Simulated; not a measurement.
# Ir/1 ML Fe on Ir(111), fcc site, 2 substrate layers: which magnetic order is lowest

Aim: find out whether Ir/1 ML Fe on Ir(111), fcc site, 2 substrate layers carries moments, and which collinear order costs least.

Calculated with an electronic-structure code; LDA; plane-wave spin-polarised DFT, collinear, PAW, self-consistent single point; PAW set soft_1.

## Step 1: The starting structure

The cell holds 4 atoms: 3 Ir and 1 Fe. Cell: a = 2.709 Å, b = 2.709 Å, c = 20.402 Å, α = 90.0°, β = 90.0°, γ = 120.0°. pseudomorphic film on a typed substrate lattice, hard-sphere layer spacings, unrelaxed, 14 A of vacuum. Vacuum lies along c.

As a file:

```cif
data_structure
_symmetry_space_group_name_H-M 'P 1'
_symmetry_Int_Tables_number 1
_cell_length_a 2.7091
_cell_length_b 2.7091
_cell_length_c 20.4021
_cell_angle_alpha 90.000
_cell_angle_beta 90.000
_cell_angle_gamma 120.000
_cell_volume 129.67
loop_
_atom_site_label
_atom_site_type_symbol
_atom_site_fract_x
_atom_site_fract_y
_atom_site_fract_z
_atom_site_occupancy
Ir1 Ir 0.00000 0.00000 0.34310 1
Ir2 Ir 0.66667 0.33333 0.45152 1
Fe3 Fe 0.33333 0.66667 0.55421 1
Ir4 Ir 0.00000 0.00000 0.65690 1
```

## Step 2: Start 1: ferro +

The density is converged from the given moments; the state reached depends on that start.

All moments start parallel, the simplest order.

input.yaml reads:

```yaml
crystal:
  lattice:
    - [2.709068, 0.0, 0.0]
    - [-1.354534, 2.346121, 0.0]
    - [0.0, 0.0, 20.402141]
  atoms:
    - { symbol: Ir, position: [0.0, 0.0, 0.343101] }
    - { symbol: Ir, position: [0.666667, 0.333333, 0.451519] }
    - { symbol: Fe, position: [0.333333, 0.666667, 0.554209], spin: 2.8 }
    - { symbol: Ir, position: [0.0, 0.0, 0.656899] }
magnetization:
  spin_polarized: true
kpoints:
  mp_grid: { grid: [18, 18, 1] }
hamiltonian:
  xc: lda
  pseudopotentials: { kind: paw, paw: { folder: soft_1 }, xc_functional: pbe }
scf:
  occupations: { method: fermi_dirac, width: 0.05 }
  lower_state_search: "off"
checkpoint:
  write: ground.run
  compress: false
  write_wavefunctions: false
  write_every: 100000
```

Command:

```sh
dft run input.yaml --threads 4 --pin off --max-ram 8192MiB --backend cpu --events-out ev --progress --plain --runs-dir out
```

Numbers of over 12 decimals in the logs are rounded to 6 here.

What it wrote:

```text
Warning: the atoms were moved onto the symmetric positions of the space group found under crystal.symmetry.tolerance 1.0e-5 (fractional; no operation is sought that the atoms, as they stand in a round, miss by more than twice it, and no atom is moved by as much as it), and the run uses the moved positions. Before a round's move an operation carried an atom to 2.71e-6 Å from where it should land, the largest such dist [...]
Engine: dft, aarch64-unknown-linux-gnu
Pseudopotentials: kind: paw
Pseudopotential: Ir, paw, valence charge 17, recommended cutoff 420 eV (normal), soft_1/Ir.paw
Pseudopotential: Fe, paw, valence charge 16, recommended cutoff 420 eV (normal), soft_1/Fe.paw
Functional definition: SPW92
  exchange = slater_x
  correlation = pw_c
Crystal: 4 atoms, lattice volume = 129.672 Å³
Basis set: ecut = 420 eV, 2559 PW (Γ)
Bands: 42, of which v1, the nominal top of the filled ones, is band 34 counted from 1 (33 counted from 0)
Symmetry: 6 space group operations
Space group: P3m1 (ITA 156), of the structure as read, at distance tolerance 5.1e-5 Å
Magnetic group: BNS 156.49 (UNI 1279), of the structure as read, at distance tolerance 5.1e-5 Å
k-points: 37 of 324 (time reversal used)
Non-local potential: Ir, projectors of the file, l = 0: 3, l = 1: 2, l = 2: 2, l = 3: 1
Non-local potential: Fe, projectors of the file, l = 0: 3, l = 1: 2, l = 2: 3, l = 3: 1
PAW form: soft (Blöchl's): semilocal exchange-correlation on the pseudo side does not see the compensation charge
PAW frozen core: Ir, regenerated for the run's functional, and the local potential with it (the file was generated under x = pbe(κ = 0.804, μ = 0.219515), c = pbe(β = 0.066725))
PAW frozen core: Fe, regenerated for the run's functional, and the local potential with it (the file was generated under x = pbe(κ = 0.804, μ = 0.219515), c = pbe(β = 0.066725))
PAW one-centre angular grid: Ir, 590 points (default); XC on 64 Gauss nodes
PAW one-centre angular grid: Fe, 590 points (default); XC on 64 Gauss nodes
Initial density: superposition of atomic densities (neutral atoms: chi_scale 0, normalization atom)
Starting moments: Σ|m| = 2.8 μB on 1 of 4 sites
Initial wavefunctions: pseudopotential atomic-orbital guess
Functional: x = slater, c = lda
SCF iter   1: F=—  HF=-39413.007590 eV  |F-HF|=—  |Δ(HF+E_count)|=         —  Δρ=7.52e-2 (↑2.56e-2 ↓7.52e-2)  dr2=5.94e1  dr2_m=1.31e0  M=1.802 μB ∫|m|=1.994 μB  β_m=0.30  ethr=3.10e-3  ⟨swp⟩=9.8  Hψ=15006  notcnv=0  defer=4
preconditioner: auto → LDOS  [metal: Δε(μ)=0.003 eV  Ē_g=6.571 eV  σ=0.050 eV  W_gap=0.01  n_scr=14 (ndim 8)  ℏωp=19.3 eV  f_vac=0.506  D(μ)=5.73/eV (n_scr^D=48)]
spin=Collinear: LDOS preconditioning applied to the charge; magnetization (m = ρ↑ − ρ↓) channel mixes plain (no charge-response kernel on spin).
SCF iter   2: F=—  HF=-39412.018931 eV  |F-HF|=—  |Δ(HF+E_count)|=   9.89e-1  Δρ=5.26e-2 (↑2.40e-2 ↓5.26e-2)  dr2=3.04e1  dr2_m=3.22e-1  M=1.941 μB ∫|m|=2.126 μB  β_m=0.30  ethr=3.10e-3  ⟨swp⟩=2.1  Hψ=5224  notcnv=0  defer=77
SCF iter   3: F=—  HF=-39411.379690 eV  |F-HF|=—  |Δ(HF+E_count)|=   6.39e-1  Δρ=1.18e-2 (↑1.18e-2 ↓5.57e-3)  dr2=5.14e-1  dr2_m=5.35e-2  M=2.287 μB ∫|m|=2.551 μB  β_m=1.00  ethr=3.10e-3  ⟨swp⟩=2.8  Hψ=5021  notcnv=0  defer=77
SCF iter   4: F=—  HF=-39411.361424 eV  |F-HF|=—  |Δ(HF+E_count)|=   1.83e-2  Δρ=4.86e-3 (↑4.86e-3 ↓2.80e-3)  dr2=9.03e-2  dr2_m=1.24e-2  M=2.326 μB ∫|m|=2.683 μB  β_m=1.00  ethr=7.67e-4  ⟨swp⟩=2.5  Hψ=4759  notcnv=0  defer=74
SCF iter   5: F=—  HF=-39411.362184 eV  |F-HF|=—  |Δ(HF+E_count)|=   7.60e-4  Δρ=2.24e-3 (↑1.59e-3 ↓2.24e-3)  dr2=6.48e-3  dr2_m=3.64e-3  M=2.352 μB ∫|m|=2.754 μB  β_m=0.30  ethr=1.35e-4  ⟨swp⟩=2.3  Hψ=4347  notcnv=0  defer=74
Mixer restart at iter 5: flushing history
spin-set hold released at iteration 5 (site moments contracting): the magnetisation degrees of freedom join the quasi-Newton model from the next iteration; the mixer history was flushed
SCF iter   6: F=—  HF=-39411.373776 eV  |F-HF|=—  |Δ(HF+E_count)|=   1.16e-2  Δρ=2.05e-3 (↑1.86e-3 ↓2.05e-3)  dr2=2.60e-3  dr2_m=4.16e-3  M=2.367 μB ∫|m|=2.778 μB  β_m=0.59  ethr=9.67e-6  ⟨swp⟩=2.0  Hψ=4301  notcnv=0  defer=74
SCF iter   7: F=—  HF=-39411.388004 eV  |F-HF|=—  |Δ(HF+E_count)|=   1.42e-2  Δρ=2.28e-3 (↑9.85e-4 ↓2.28e-3)  dr2=5.98e-3  dr2_m=2.87e-3  M=2.427 μB ∫|m|=2.870 μB  β_m=0.82  ethr=3.88e-6  ⟨swp⟩=3.0  Hψ=6031  notcnv=0  defer=75
SCF iter   8: F=—  HF=-39411.388422 eV  |F-HF|=—  |Δ(HF+E_count)|=   4.18e-4  Δρ=1.31e-3 (↑3.65e-4 ↓1.31e-3)  dr2=5.35e-3  dr2_m=6.73e-4  M=2.452 μB ∫|m|=2.910 μB  β_m=0.91  ethr=3.88e-6  ⟨swp⟩=2.6  Hψ=5382  notcnv=0  defer=74
SCF iter   9: F=—  HF=-39411.389718 eV  |F-HF|=—  |Δ(HF+E_count)|=   1.30e-3  Δρ=9.45e-4 (↑8.62e-4 ↓9.45e-4)  dr2=6.90e-3  dr2_m=1.35e-5  M=2.461 μB ∫|m|=2.923 μB  β_m=0.69  ethr=3.88e-6  ⟨swp⟩=2.6  Hψ=5883  notcnv=0  defer=74
[...]
SCF iter  18: F=-39411.388325 eV  HF=-39411.388326 eV  |F-HF|=1.10e-6  |Δ(HF+E_count)|=   1.67e-7  Δρ=6.83e-6 (↑4.83e-6 ↓6.83e-6)  dr2=1.12e-6  dr2_m=6.97e-9  M=2.457 μB ∫|m|=2.921 μB  β_m=1.00  ethr=3.09e-12  ⟨swp⟩=3.6  Hψ=6947  notcnv=0  defer=74  κ⁻¹=1.2e-2(r=2)
iter 19 met the thresholds in force, and the SCF goes on: an eigenvalue changes by 26.20 meV, over its tolerance of 1.00 meV (output.eigenvalues, Limitations)
SCF iter  19: F=-39411.388326 eV  HF=-39411.388326 eV  |F-HF|=3.07e-8  |Δ(HF+E_count)|=   2.18e-8  Δρ=1.09e-6 (↑1.09e-6 ↓1.04e-6)  dr2=3.14e-8  dr2_m=5.71e-11  M=2.457 μB ∫|m|=2.921 μB  β_m=1.00  ethr=3.09e-12  ⟨swp⟩=1.0  Hψ=9495  notcnv=0  κ⁻¹=3.0e-4(r=3)
iter 20 met the thresholds in force, and the SCF goes on: an eigenvalue changes by 9.52 meV, over its tolerance of 1.00 meV (output.eigenvalues, Limitations)
SCF iter  20: F=-39411.388326 eV  HF=-39411.388326 eV  |F-HF|=5.02e-9  |Δ(HF+E_count)|=   1.35e-9  Δρ=4.97e-7 (↑4.89e-7 ↓4.97e-7)  dr2=5.21e-9  dr2_m=6.33e-11  M=2.457 μB ∫|m|=2.921 μB  β_m=1.00  ethr=3.09e-12  ⟨swp⟩=1.1  Hψ=7963  notcnv=0  κ⁻¹=1.2e-5(r=4)
iter 21 met the thresholds in force, and the SCF goes on: an eigenvalue changes by 11.64 meV, over its tolerance of 1.00 meV (output.eigenvalues, Limitations)
SCF iter  21: F=-39411.388326 eV  HF=-39411.388326 eV  |F-HF|=8.15e-10  |Δ(HF+E_count)|=  2.26e-10  Δρ=2.84e-7 (↑2.84e-7 ↓1.88e-7)  dr2=9.45e-10  dr2_m=4.12e-11  M=2.457 μB ∫|m|=2.921 μB  β_m=1.00  ethr=3.09e-12  ⟨swp⟩=1.0  Hψ=7983  notcnv=0  κ⁻¹=2.1e-6(r=5)
iter 22 met the thresholds in force, and the SCF goes on: an eigenvalue changes by 1.45 meV, over its tolerance of 1.00 meV (output.eigenvalues, Limitations)
SCF iter  22: F=-39411.388326 eV  HF=-39411.388326 eV  |F-HF|=7.28e-11  |Δ(HF+E_count)|=  5.82e-11  Δρ=1.95e-7 (↑1.95e-7 ↓1.19e-7)  dr2=1.80e-10  dr2_m=1.15e-11  M=2.457 μB ∫|m|=2.921 μB  β_m=1.00  ethr=1.41e-12  ⟨swp⟩=1.0  Hψ=7865  notcnv=0  κ⁻¹=1.4e-6(r=6)
SCF iter  23: F=-39411.388326 eV  HF=-39411.388326 eV  |F-HF|=4.37e-11  |Δ(HF+E_count)|=  1.75e-10  Δρ=7.72e-8 (↑5.10e-8 ↓7.72e-8)  dr2=2.72e-11  dr2_m=9.01e-13  M=2.457 μB ∫|m|=2.921 μB  ethr=1.00e-12  ⟨swp⟩=1.0  Hψ=7482  notcnv=0
SCF 1 converged in 23 iterations: F = -39411.388326 eV  dr2 = 2.72e-11
  greatest PAW one-centre occupation: 1.002 electrons in one spin orbital (limit 2), on the Fe atom at site 2 (counted from 0), in its partial waves of l = 1
SCF converged after 23 iterations
an eigenvalue changed by more than its tolerance at an iteration that met the thresholds in force, so the SCF went on 6 times, its first undamped step at iteration 16: the last check found none over its tolerance
Magnetization: 2.4570 μB (34.7285 up, 32.2715 down)
Absolute magnetization: 2.9240 μB (∫|ρ↑−ρ↓|, with the PAW one-centre terms)
Spin contamination: 0.3310 ħ² per cell (⟨S²⟩ above its minimum at these occupations)
Per-site moments (μB) at R_I (Å): [(-0.131921, 1.117490), (-0.024362, 1.078494), (2.451526, 1.078494), (0.134636, 1.078494)]
Free energy (F): -39411.388326 eV
Harris-Foulkes:  -39411.388326 eV  (|F-HF|=4.37e-11)
Internal energy: -39411.349412 eV  (E = F + TS)
E sigma→0 (E₀):  -39411.368869 eV
Entropy (-TS):   -0.038914 eV (-9.728 meV/atom)
Fermi energy:    6.478542 eV
--- Per-component energies (eV) ---
  E_band       = -1609.025500
  E_kinetic    = 1942.818481
  E_local      = -80796.597115  (includes V_loc(G=0)·N_el)
  E_nonlocal   = 885.497278
  E_hartree    = 39224.407662
  E_xc         = -792.527421
  E_vxc        = -905.634898  (∫ρ·V_xc dr)
  E_paw        = -28303.070854  (= ΣΔE_a)
  E_vpaw       = -1183.925489  (= ΣTr[D̂ρ^β])
  E_aug_tail   = 0.000099  (compensation charges beyond the density's cutoff)
  E_ewald      = 28426.485871
  E_core_change = 1.636586  (= ΣΔE_core)
  E_smearing   = -0.038914  (= −TS)
  E_closure    = -0.000000  (closes the sum)
  Σ components = -39411.388326   (vs F -39411.388326, Δ=0.00e0)
```

The job ended after 23 s (4 threads of Arm Neoverse V2, shared host; peak memory 0.56 GiB).

Site moment by atom:

```
atom  site moment (μB)
 Ir1             -0.13
 Ir2             -0.02
 Fe3              2.45
 Ir4              0.13
```

The run ends ferromagnetic, with moments up to 2.45 μB.

## Step 3: Run 2 (antiferro q=(0,1/2,0) +−)

Wavevectors q are in fractions of the reciprocal vectors of the first cell as typed.

Opposed moments come next; the k mesh has the same density, so that energies compare.

This order needs a doubled cell of 8 atoms.

input.yaml, the sections that differ from step 2:

```yaml
crystal:
  lattice:
    - [2.709068, 0.0, 0.0]
    - [-2.709068, 4.692242, 0.0]
    - [0.0, 0.0, 20.402141]
  atoms:
    - { symbol: Ir, position: [0.0, 0.0, 0.343101] }
    - { symbol: Ir, position: [0.0, 0.5, 0.343101] }
    - { symbol: Ir, position: [0.666667, 0.1666665, 0.451519] }
    - { symbol: Ir, position: [0.666667, 0.6666665, 0.451519] }
    - { symbol: Fe, position: [0.333333, 0.3333335, 0.554209], spin: 2.8 }
    - { symbol: Fe, position: [0.333333, 0.8333335, 0.554209], spin: -2.8 }
    - { symbol: Ir, position: [0.0, 0.0, 0.656899] }
    - { symbol: Ir, position: [0.0, 0.5, 0.656899] }
kpoints:
  mp_grid: { grid: [18, 9, 1] }
# magnetization, hamiltonian, scf, checkpoint: as in step 2
```

What it wrote:

```text
[...]
Crystal: 8 atoms, lattice volume = 259.344 Å³
Basis set: ecut = 420 eV, 5083 PW (Γ)
Bands: 84, of which v1, the nominal top of the filled ones, is band 67 counted from 1 (66 counted from 0)
Symmetry: 2 space group operations
[...]
k-points: 50 of 162 (time reversal used)
[...]
Starting moments: Σ|m| = 5.6 μB on 2 of 8 sites
Starting magnetic order: antiferromagnet; a translation exchanges its spin sublattices: spin-degenerate at every k-point
[...]
SCF iter   1: F=—  HF=-78825.727372 eV  |F-HF|=—  |Δ(HF+E_count)|=         —  Δρ=6.21e-2 (↑6.21e-2 ↓6.21e-2)  dr2=1.25e2  dr2_m=3.76e0  M=0.000 μB ∫|m|=3.342 μB  β_m=0.30  ethr=3.10e-3  ⟨swp⟩=8.1  Hψ=19020  notcnv=0  defer=47
[...]
SCF iter  25: F=-78822.725112 eV  HF=-78822.725112 eV  |F-HF|=5.82e-11  |Δ(HF+E_count)|=  1.16e-10  Δρ=3.62e-8 (↑3.62e-8 ↓3.62e-8)  dr2=1.75e-11  dr2_m=2.05e-12  M=0.000 μB ∫|m|=5.443 μB  ethr=1.00e-12  ⟨swp⟩=1.2  Hψ=8602  notcnv=0
SCF 1 converged in 25 iterations: F = -78822.725112 eV  dr2 = 1.75e-11
[...]
SCF converged after 25 iterations
[...]
Magnetization: 0.0000 μB (67.0000 up, 67.0000 down)
Absolute magnetization: 5.4603 μB (∫|ρ↑−ρ↓|, with the PAW one-centre terms)
[...]
Per-site moments (μB) at R_I (Å): [(-0.159205, 1.117490), (0.159205, 1.117490), (0.012843, 1.078494), (-0.012843, 1.078494), (2.294568, 1.078494), (-2.294568, 1.078494), (-0.016920, 1.078494), (0.016920, 1.078494)]
Free energy (F): -78822.725112 eV
[...]
Internal energy: -78822.650270 eV  (E = F + TS)
E sigma→0 (E₀):  -78822.687691 eV
Entropy (-TS):   -0.074843 eV (-9.355 meV/atom)
Fermi energy:    6.478610 eV
[...]
```

Run time: 70 s. Hardware: 4 threads; peak memory 1.5 GiB.

Site moment by atom:

| atom | site moment (μB) |
| --- | --- |
| Ir1 | -0.16 |
| Ir2 | 0.16 |
| Ir3 | 0.01 |
| Ir4 | -0.01 |
| Fe5 | 2.29 |
| Fe6 | -2.29 |
| Ir7 | -0.02 |
| Ir8 | 0.02 |

The run ends antiferromagnetic, with moments up to 2.29 μB, 6.44 meV an atom above the first run in free energy.

## Step 4: Ranking

Lowest of the starts tried; no proof of the ground state. Ranking, by row:

```csv
typed order,final state,order kept,energy over the lowest (meV an atom),energy (meV a magnetic atom),largest moment (μB),net moment (μB a cell),atoms
ferro +,ferromagnetic,yes,0,0,2.452,2.457,4
"antiferro q=(0,1/2,0) +-",antiferromagnetic,yes,6.442,25.77,2.295,0,8
```

## Step 5: Results

```
lowest state found                : ferromagnetic (typed ferro +)
largest site moment in that state : 2.45 μB
net moment a cell in that state   : 2.46 μB
next state                        : antiferromagnetic, 25.8 meV a magnetic atom higher
```

In words: Of the runs that finished, the ferromagnetic state from the start «ferro +» lies lowest, with moments up to 2.45 μB, 26 meV a magnetic atom below the next, an antiferromagnetic state. A coupling run on the lowest state with moments reads a negative rotation (-22 meV a cell at q = (0.08, 0.12, 0.00) of its cell, a point of a coarse mesh), so another order, collinear or not, may lie lower; for orders in the ranking the self-consistent energies outweigh this reading.

**Limits.** Only free energies at a smearing of 0.05 eV are compared; with states at the Fermi level the differences shift at zero width. Only the starts of this study were tried; further patterns, canted and longer-period orders are not in the ranking. The program's own search for lower states was off in the run that this rests on.

[Logs and program files are shortened in this print: banners, set-up blocks, solver, clock and traceback lines can be left out without a mark of their own.]

[Logs are printed without paths, hosts, clocks, repeated set-up lines and the standing remarks that a program may print on its own settings, such as how far it seeks lower states.]

[Hosts, paths, dates, database ids (printed as entryN), source tags and the programs' standing remarks are cut or masked in the printed files.]

[Where a cell is said to come from a database of computed structures, the database is the Materials Project.]
